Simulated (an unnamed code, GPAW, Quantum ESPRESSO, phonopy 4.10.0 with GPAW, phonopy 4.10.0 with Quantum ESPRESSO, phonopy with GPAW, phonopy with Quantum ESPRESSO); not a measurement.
# Y3Sc (Pm-3m): frozen phonons in the unit cell

Is this structure of Y3Sc (Pm-3m) stable at the zone centre, and do the programs agree?

Program: Quantum ESPRESSO 7.5. Level of theory: DFT PBEsol, scalar-relativistic, plane waves, PseudoDojo norm-conserving pseudopotentials (first level). Results are calculated unless marked as measured.

This is a report of a sequence of runs, with most program output left out.

The structure was built from a prototype and need not be the compound's stable phase.

### Step 1. Starting point

It takes space group Pm-3m (No. 221, cubic). Conventional cell: a = 4.837 Å, b = 4.837 Å, c = 4.837 Å, α = 90.00°, β = 90.00°, γ = 90.00°. Y has 4 Sc at 3.42 Å and 8 Y at 3.42 Å nearest. Nearest to Sc lie 12 Y at 3.42 Å. Farther neighbours are not listed.

### Step 2. A first look

A cheap run with smearing and empty bands tells whether the crystal has a gap, which sets the smearing width and the k meshes later on.

This step: DFT PBEsol, scalar-relativistic, plane waves, PAW; PAW set soft_1 (unnamed code).

Input file input.yaml:

```yaml
crystal:
  lattice:
    - [4.83689, 0.0, 0.0]
    - [0.0, 4.83689, 0.0]
    - [0.0, 0.0, 4.83689]
  atoms:
    - { symbol: "Y", position: [0.0, 0.5, 0.5] }
    - { symbol: "Y", position: [0.5, 0.5, 0.0] }
    - { symbol: "Y", position: [0.5, 0.0, 0.5] }
    - { symbol: Sc, position: [0.0, 0.0, 0.0] }
kpoints:
  mp_grid: { grid: [4, 4, 4] }
hamiltonian:
  xc: pbesol
  pseudopotentials: { kind: paw, paw: { folder: soft_1 }, xc_functional: pbe }
scf:
  occupations: { method: gaussian, width: 0.1 }
output:
  forces: true
  stress: true
  eigenvalues: true
```

On the command line:

```
> dft run input.yaml --threads 4 --pin off --max-ram 9216MiB --backend cpu --events-out ev --progress --plain --runs-dir out
```

Elapsed: 0.65 s, on 4 threads of Arm Neoverse V2, shared host; peak memory 0.4 GiB; 2 s of CPU time.

Numbers from this step:

- pressure: 1.184 GPa
- volume per atom: 28.29 Å³
- gap on the k-mesh: 0 eV

No gap opens on this mesh, so smearing is kept; the start stands at 1.2 GPa.

### Step 3. The level's own cell, Quantum ESPRESSO PBEsol

A level has its own equilibrium cell, which is sought here; levels that aren't relaxed below take the first one's cell. Plane waves with PseudoDojo NC potentials: the basis doesn't move with the atoms and converges with the cutoff.

This step: DFT PBEsol, scalar-relativistic, plane waves, PseudoDojo norm-conserving pseudopotentials (Quantum ESPRESSO 7.5).

Input file relax.py:

```python
import os
import numpy as np
from ase.io import read, write
from ase.calculators.espresso import Espresso, EspressoProfile
from ase.constraints import FixSymmetry
from ase.optimize import BFGS
from ase.filters import FrechetCellFilter

def calculator(label):
    return Espresso(profile=EspressoProfile(command='mpirun -n 4 pw.x -nk 4', pseudo_dir=os.path.abspath('pseudo')), directory=label,
                    pseudopotentials={'Y': 'Y.upf', 'Sc': 'Sc.upf'}, kpts=(10, 10, 10),
                    input_data=dict(ecutwfc=81.0, ecutrho=324.0, occupations='smearing', smearing='fd', degauss=0.00735, conv_thr=1e-10,
                                    mixing_beta=0.7, electron_maxstep=200, tprnfor=True, tstress=True, disk_io='none'))

atoms = read('POSCAR')
atoms.set_constraint(FixSymmetry(atoms, symprec=1e-3))
atoms.calc = calculator('relax')
opt = BFGS(FrechetCellFilter(atoms), trajectory='relax.traj')
if not opt.run(fmax=0.002, steps=80):
    raise RuntimeError('relaxation not converged')
print('cell', atoms.cell.cellpar().round(4), 'volume per atom', round(atoms.get_volume() / len(atoms), 4))
```

Input file POSCAR:

```
Y  Sc
 1.0000000000000000
     4.8368900000000004    0.0000000000000000    0.0000000000000000
     0.0000000000000000    4.8368900000000004    0.0000000000000000
     0.0000000000000000    0.0000000000000000    4.8368900000000004
 Y   Sc 
   3   1
Direct
  0.0000000000000000  0.5000000000000000  0.5000000000000000
  0.5000000000000000  0.5000000000000000  0.0000000000000000
  0.5000000000000000  0.0000000000000000  0.5000000000000000
  0.0000000000000000  0.0000000000000000  0.0000000000000000
```

On the command line:

```
> python relax.py
```

The steps of the relaxation:

| step | energy less that of the first step (eV) | volume (Å³) |
| --- | --- | --- |
| 1 | 0.0000 | 113.16 |
| 2 | -0.0019 | 113.42 |
| 3 | -0.0114 | 116.17 |
| 4 | -0.0114 | 116.22 |

| conventional cell, symmetrised | before | after | change |
| --- | --- | --- | --- |
| a (Å) | 4.837 | 4.880 | +0.9 % |
| b (Å) | 4.837 | 4.880 | +0.9 % |
| c (Å) | 4.837 | 4.880 | +0.9 % |
| volume (Å³/atom) | 28.29 | 29.06 | +2.7 % |

The relaxed structure:

```cif
data_structure
_symmetry_space_group_name_H-M 'P 1'
_symmetry_Int_Tables_number 1
_cell_length_a 4.8801
_cell_length_b 4.8801
_cell_length_c 4.8801
_cell_angle_alpha 90.000
_cell_angle_beta 90.000
_cell_angle_gamma 90.000
_cell_volume 116.22
loop_
_atom_site_label
_atom_site_type_symbol
_atom_site_fract_x
_atom_site_fract_y
_atom_site_fract_z
_atom_site_occupancy
Y1 Y 0.00000 0.50000 0.50000 1
Y2 Y 0.50000 0.50000 0.00000 1
Y3 Y 0.50000 0.00000 0.50000 1
Sc4 Sc 0.00000 0.00000 0.00000 1
```

Numbers from this step:

```
volume per atom : 29.06 Å³
```

The cutoff is raised for this step, since the stress converges more slowly than the forces and a low one would shrink the cell.

### Step 4. Forces on displaced atoms, Quantum ESPRESSO PBEsol (own cell)

At the zone centre all cells move alike, so single atoms of the unit cell are moved, by 0.03 Å along the few directions that symmetry leaves unlike.

Input file forces.py:

```python
import os
import numpy as np
from ase.io import read, write
from ase.calculators.espresso import Espresso, EspressoProfile
from glob import glob

def calculator(label):
    return Espresso(profile=EspressoProfile(command='mpirun -n 4 pw.x -nk 4', pseudo_dir=os.path.abspath('pseudo')), directory=label,
                    pseudopotentials={'Y': 'Y.upf', 'Sc': 'Sc.upf'}, kpts=(10, 10, 10),
                    input_data=dict(ecutwfc=70.0, ecutrho=280.0, occupations='smearing', smearing='fd', degauss=0.00735, conv_thr=1e-10,
                                    mixing_beta=0.7, electron_maxstep=200, tprnfor=True, tstress=False, disk_io='none'))

forces = []
for name in sorted(glob('POSCAR-*')):
    atoms = read(name, format='vasp')
    atoms.calc = calculator(name.replace('POSCAR', 'disp'))
    forces.append(atoms.get_forces())
    print(name, 'energy', round(atoms.get_potential_energy(), 6), 'eV  largest force', round(float(abs(forces[-1]).max()), 5), 'eV/A', flush=True)
np.save('forces.npy', np.array(forces))
```

Input file POSCAR:

```
Y  Sc
 1.0000000000000000
     4.8801281999999970    0.0000000000000000    0.0000000000000000
     0.0000000000000000    4.8801281999999970    0.0000000000000000
     0.0000000000000000    0.0000000000000000    4.8801281999999970
 Y   Sc 
   3   1
Direct
  0.0000000000000000  0.5000000000000000  0.5000000000000000
  0.5000000000000000  0.5000000000000000  0.0000000000000000
  0.5000000000000000  0.0000000000000000  0.5000000000000000
  0.0000000000000000  0.0000000000000000  0.0000000000000000
```

Input file displace.py:

```python
import phonopy
from phonopy.interface.calculator import read_crystal_structure, write_supercells_with_displacements

cell, info = read_crystal_structure('POSCAR', interface_mode='vasp')
ph = phonopy.Phonopy(cell, supercell_matrix=[1, 1, 1], primitive_matrix='P')
ph.generate_displacements(distance=0.03)
write_supercells_with_displacements('vasp', ph.supercell, ph.supercells_with_displacements)
ph.save('phonopy_disp.yaml')
print(len(ph.supercells_with_displacements), 'displaced supercells of', len(ph.supercell), 'atoms')
```

On the command line:

```
> python displace.py
> python forces.py
```

The largest force component is 0.12 eV/Å.

### Step 5. From forces to phonons, Quantum ESPRESSO PBEsol (own cell)

Forces over shifts give the constants, symmetry fills in the rest, and the drift of the forces is removed so that the acoustic modes vanish at Γ.

Input file phonons.py:

```python
import numpy as np
import phonopy

ph = phonopy.load('phonopy_disp.yaml', produce_fc=False, is_nac=False)
f = np.load('forces.npy')
ph.forces = f - f.mean(axis=1, keepdims=True)
ph.produce_force_constants()
ph.symmetrize_force_constants()
ph.run_qpoints([[0, 0, 0]])
print('THz', np.round(ph.qpoints.frequencies[0], 3))
ph.set_irreps([0, 0, 0], degeneracy_tolerance=0.05)
ph.show_irreps()
```

On the command line:

```
> python phonons.py
```

Worked out from the results:

```yaml
highest_optical_zone_centre_mode_no_lo_to_term: 167.5 cm⁻¹
lowest_optical_zone_centre_mode: 129.7 cm⁻¹
```

No LO-TO term; unit eigenvectors of the mass-weighted matrix. Modes at Γ, with each element's share of the kinetic energy:

| mode | frequency (cm⁻¹) | symmetry | Y % | Sc % |
| --- | --- | --- | --- | --- |
| 1 | 0.0 | T1u | 86 | 14 |
| 2 | 0.0 | T1u | 86 | 14 |
| 3 | 0.0 | T1u | 86 | 14 |
| 4 | 129.7 | T2u | 100 | 0 |
| 5 | 129.7 | T2u | 100 | 0 |
| 6 | 129.7 | T2u | 100 | 0 |
| 7 | 141.4 | T1u | 91 | 9 |
| 8 | 141.4 | T1u | 91 | 9 |
| 9 | 141.4 | T1u | 91 | 9 |
| 10 | 167.5 | T1u | 24 | 76 |
| 11 | 167.5 | T1u | 24 | 76 |
| 12 | 167.5 | T1u | 24 | 76 |

Displacements in mode 6 (129.7 cm⁻¹), the largest set to 1:
```
Y1   0.00 -0.10  1.00
Y2   0.14  0.10  0.00
Y3  -0.14  0.00 -1.00
Sc4  0.00  0.00  0.00
```

Displacements in mode 11 (167.5 cm⁻¹), the largest set to 1:
```
Y1  -0.39  0.01  0.00
Y2  -0.06  0.01 -0.01
Y3  -0.06  0.04  0.00
Sc4  1.00 -0.09  0.03
```

The lowest optical mode at Γ lies at 130 cm⁻¹.

### Step 6. The level's own cell, GPAW LDA

A level has its own equilibrium cell, which is sought here; levels that aren't relaxed below take the first one's cell. Plane waves don't move with the atoms and converge with the cutoff; the PAW setups add fixed atomic parts.

This step: DFT LDA, scalar-relativistic, plane waves, GPAW PAW setups (GPAW 26.7.0).

Input file relax.py:

```python
import os
import numpy as np
from ase.io import read, write
from gpaw import GPAW, PW, FermiDirac
from ase.constraints import FixSymmetry
from ase.optimize import BFGS
from ase.filters import FrechetCellFilter

def calculator(label):
    return GPAW(mode=PW(650), xc='LDA', kpts={'size': (10, 10, 10), 'gamma': True}, occupations=FermiDirac(0.1),
                convergence={'forces': 1e-4, 'density': 1e-7}, maxiter=200, txt=label + '.txt')

atoms = read('POSCAR')
atoms.set_constraint(FixSymmetry(atoms, symprec=1e-3))
atoms.calc = calculator('relax')
opt = BFGS(FrechetCellFilter(atoms), trajectory='relax.traj')
if not opt.run(fmax=0.002, steps=80):
    raise RuntimeError('relaxation not converged')
print('cell', atoms.cell.cellpar().round(4), 'volume per atom', round(atoms.get_volume() / len(atoms), 4))
```

POSCAR is that of step 4.

On the command line:

```
> mpirun -n 4 gpaw python relax.py
```

Step by step:

| step | energy less that of the first step (eV) | volume (Å³) |
| --- | --- | --- |
| 1 | 0.0000 | 116.22 |
| 2 | -0.0061 | 115.74 |
| 3 | -0.0378 | 110.47 |
| 4 | -0.0379 | 110.63 |

| conventional cell, symmetrised | before | after | change |
| --- | --- | --- | --- |
| a (Å) | 4.880 | 4.801 | -1.6 % |
| b (Å) | 4.880 | 4.801 | -1.6 % |
| c (Å) | 4.880 | 4.801 | -1.6 % |
| volume (Å³/atom) | 29.06 | 27.66 | -4.8 % |

The relaxed structure:

```xyz
4
Lattice="4.8006 0.0000 0.0000 0.0000 4.8006 0.0000 0.0000 0.0000 4.8006" Properties=species:S:1:pos:R:3 pbc="T T T"
Y     0.0000    2.4003    2.4003
Y     2.4003    2.4003    0.0000
Y     2.4003    0.0000    2.4003
Sc    0.0000    0.0000    0.0000
```

Worked out from the results:

```
volume per atom : 27.66 Å³
```

Its volume is 4.8 % below that of the first level. The cutoff is raised for this step, since the stress converges more slowly than the forces and a low one would shrink the cell.

### Step 7. Displaced cells, GPAW LDA (own cell)

Input file forces.py:

```python
import os
import numpy as np
from ase.io import read, write
from gpaw import GPAW, PW, FermiDirac
from glob import glob
from ase.parallel import parprint, world

def calculator(label):
    return GPAW(mode=PW(500), xc='LDA', kpts={'size': (10, 10, 10), 'gamma': True}, occupations=FermiDirac(0.1),
                convergence={'forces': 1e-4, 'density': 1e-7}, maxiter=200, txt=label + '.txt')

forces = []
for name in sorted(glob('POSCAR-*')):
    atoms = read(name, format='vasp')
    atoms.calc = calculator(name.replace('POSCAR', 'disp'))
    forces.append(atoms.get_forces())
    parprint(name, 'energy', round(atoms.get_potential_energy(), 6), 'eV  largest force', round(float(abs(forces[-1]).max()), 5), 'eV/A', flush=True)
if world.rank == 0:
    np.save('forces.npy', np.array(forces))
```

Input file POSCAR:

```
Y  Sc
 1.0000000000000000
     4.8006193000000001    0.0000000000000000    0.0000000000000000
     0.0000000000000000    4.8006193000000001    0.0000000000000000
     0.0000000000000000    0.0000000000000000    4.8006193000000001
 Y   Sc 
   3   1
Direct
  0.0000000000000000  0.5000000000000000  0.5000000000000000
  0.5000000000000000  0.5000000000000000  0.0000000000000000
  0.5000000000000000  0.0000000000000000  0.5000000000000000
  0.0000000000000000  0.0000000000000000  0.0000000000000000
```

displace.py is that of step 4.

On the command line:

```
> python displace.py
> mpirun -n 4 gpaw python forces.py
```

Worked out from the results:

```yaml
net_force_left_over_by_displaced_cell: 0, 0 eV/Å
```

The largest force component is 0.12 eV/Å.

### Step 8. From forces to phonons, GPAW LDA (own cell)

phonons.py is that of step 5.

On the command line:

```
> python phonons.py
```

Worked out from the results:

- highest optical zone-centre mode (no LO-TO term): 170.3 cm⁻¹
- lowest optical zone-centre mode: 131.0 cm⁻¹

No LO-TO term; unit eigenvectors of the mass-weighted matrix. Modes at Γ, with each element's share of the kinetic energy:

| mode | frequency (cm⁻¹) | symmetry | Y % | Sc % |
| --- | --- | --- | --- | --- |
| 1 | 0.0 | T1u | 86 | 14 |
| 2 | 0.0 | T1u | 86 | 14 |
| 3 | 0.0 | T1u | 86 | 14 |
| 4 | 131.0 | T2u | 100 | 0 |
| 5 | 131.0 | T2u | 100 | 0 |
| 6 | 131.0 | T2u | 100 | 0 |
| 7 | 143.8 | T1u | 92 | 8 |
| 8 | 143.8 | T1u | 92 | 8 |
| 9 | 143.8 | T1u | 92 | 8 |
| 10 | 170.3 | T1u | 23 | 77 |
| 11 | 170.3 | T1u | 23 | 77 |
| 12 | 170.3 | T1u | 23 | 77 |

The highest optical mode goes from 167.5 cm⁻¹ in the first level to 170.3 cm⁻¹, in a cell 4.8 % smaller, which alone would push it that way.

### Step 9. Side by side: Quantum ESPRESSO PBEsol PseudoDojo 70 (own cell) and GPAW LDA 500 (own cell)

Modes are matched by rank at each shared wavevector, so modes of unlike symmetry can be paired where their order differs.

Worked out from the results:

* root-mean-square difference: 2.27 cm⁻¹
* largest difference: 2.81 cm⁻¹

Mode numbers are those of the first run; the acoustic modes at Γ are left out. Frequencies side by side, by row:

| q (reciprocal lattice) | mode | Quantum ESPRESSO PBEsol PseudoDojo 70 (own cell) (cm⁻¹) | GPAW LDA 500 (own cell) (cm⁻¹) |
| --- | --- | --- | --- |
| 0 0 0 | 4 | 129.7 | 131 |
| 0 0 0 | 5 | 129.7 | 131 |
| 0 0 0 | 6 | 129.7 | 131 |
| 0 0 0 | 7 | 141.4 | 143.8 |
| 0 0 0 | 8 | 141.4 | 143.8 |
| 0 0 0 | 9 | 141.4 | 143.8 |
| 0 0 0 | 10 | 167.5 | 170.3 |
| 0 0 0 | 11 | 167.5 | 170.3 |
| 0 0 0 | 12 | 167.5 | 170.3 |

The largest difference on the solved modes is 2.8 cm⁻¹, 1.7 % of the first level's highest frequency.

### Step 10. Displaced cells, GPAW LDA dzp

Atomic orbitals (dzp) on a grid make a smaller and less complete basis than plane waves.

This step: DFT LDA, scalar-relativistic, numerical atomic orbitals (dzp), GPAW PAW setups (GPAW 26.7.0).

forces.py: that of step 7 with these lines changed.

```diff
@@ -3,3 +3,3 @@
 from ase.io import read, write
-from gpaw import GPAW, PW, FermiDirac
+from gpaw import GPAW, FermiDirac
 from glob import glob
@@ -8,4 +8,4 @@
 def calculator(label):
-    return GPAW(mode=PW(500), xc='LDA', kpts={'size': (10, 10, 10), 'gamma': True}, occupations=FermiDirac(0.1),
-                convergence={'forces': 1e-4, 'density': 1e-7}, maxiter=200, txt=label + '.txt')
+    return GPAW(mode='lcao', basis='dzp', h=0.14, xc='LDA', kpts={'size': (10, 10, 10), 'gamma': True},
+                occupations=FermiDirac(0.1), convergence={'density': 1e-7}, maxiter=200, txt=label + '.txt')
```

Input file POSCAR:

```
Y  Sc
 1.0000000000000000
     4.8801281999999970    0.0000000000000000    0.0000000000000000
     0.0000000000000000    4.8801281999999970    0.0000000000000000
     0.0000000000000000    0.0000000000000000    4.8801281999999970
 Y   Sc 
   3   1
Direct
  0.0000000000000000  0.5000000000000000  0.5000000000000000
  0.5000000000000000  0.5000000000000000  0.0000000000000000
  0.5000000000000000  0.0000000000000000  0.5000000000000000
  0.0000000000000000  0.0000000000000000  0.0000000000000000
```

displace.py is that of step 7.

On the command line:

```
> python displace.py
> mpirun -n 4 gpaw python forces.py
```

The run was cut off at its time limit.

The time allotted to this level ran out, so this level gives no phonons.

### Step 11. All levels side by side

Results are set side by side.

Optical modes at the zone centre, no LO-TO term. Levels:

| level | volume (Å³/atom) | highest (cm⁻¹) | median (cm⁻¹) | lowest optical (cm⁻¹) | imaginary modes |
| --- | --- | --- | --- | --- | --- |
| Quantum ESPRESSO PBEsol PseudoDojo 70 (own cell) | 29.06 | 167.5 | 141.4 | 129.7 | 0 |
| GPAW LDA 500 (own cell) | 27.66 | 170.3 | 143.8 | 131 | 0 |

The highest mode spans 167.5 to 170.3 cm⁻¹ over the rows.

### Step 12. Outcome

* space group after relaxation: Pm-3m
* highest and lowest optical mode, Quantum ESPRESSO PBEsol PseudoDojo 70 (own cell): 168 and 130 cm⁻¹
* highest and lowest optical mode, GPAW LDA 500 (own cell): 170 and 131 cm⁻¹
* highest optical zone-centre mode (no LO-TO term) (first level): 167.5 cm⁻¹

What this shows: With Quantum ESPRESSO PBEsol the optical modes of Y3Sc at the zone centre run from 130 to 167 cm⁻¹, so it is stable at Γ. Each in its own relaxed cell, GPAW LDA 500 misses Quantum ESPRESSO PBEsol PseudoDojo 70 by 1.4 % of its highest frequency (root mean square). The cell of GPAW LDA 500 differs by 4.8 % in volume, so its closeness in frequency holds a cancellation. Where modes are paired by rank, a crossing of modes can hide larger changes than these shares show. No phonons were obtained from GPAW LDA dzp. No row of the table has an imaginary mode at the zone centre; other wavevectors were not solved. These are harmonic frequencies at zero temperature: anharmonic shifts and linewidths and thermal expansion are left out. In a metal the frequencies hang on the k mesh and the smearing, most of all near Kohn anomalies. The unnamed code's run uses PAW files made for PBE under another functional. The structure is a hypothetical one, built on a prototype. The electrons are smeared by 0.1 eV in the forces, which acts like an electron temperature; in a metal or semimetal, modes can move by several per cent with it and with the k mesh.

[Host names and launcher messages were left out of these logs when they were recorded.]

[Logs are printed without paths, hosts, clocks, repeated set-up lines and the standing remarks that a program may print on its own settings, such as how far it seeks lower states.]

[Hosts, paths, dates, database ids (printed as entryN), source tags and the programs' standing remarks are cut or masked in the printed files.]
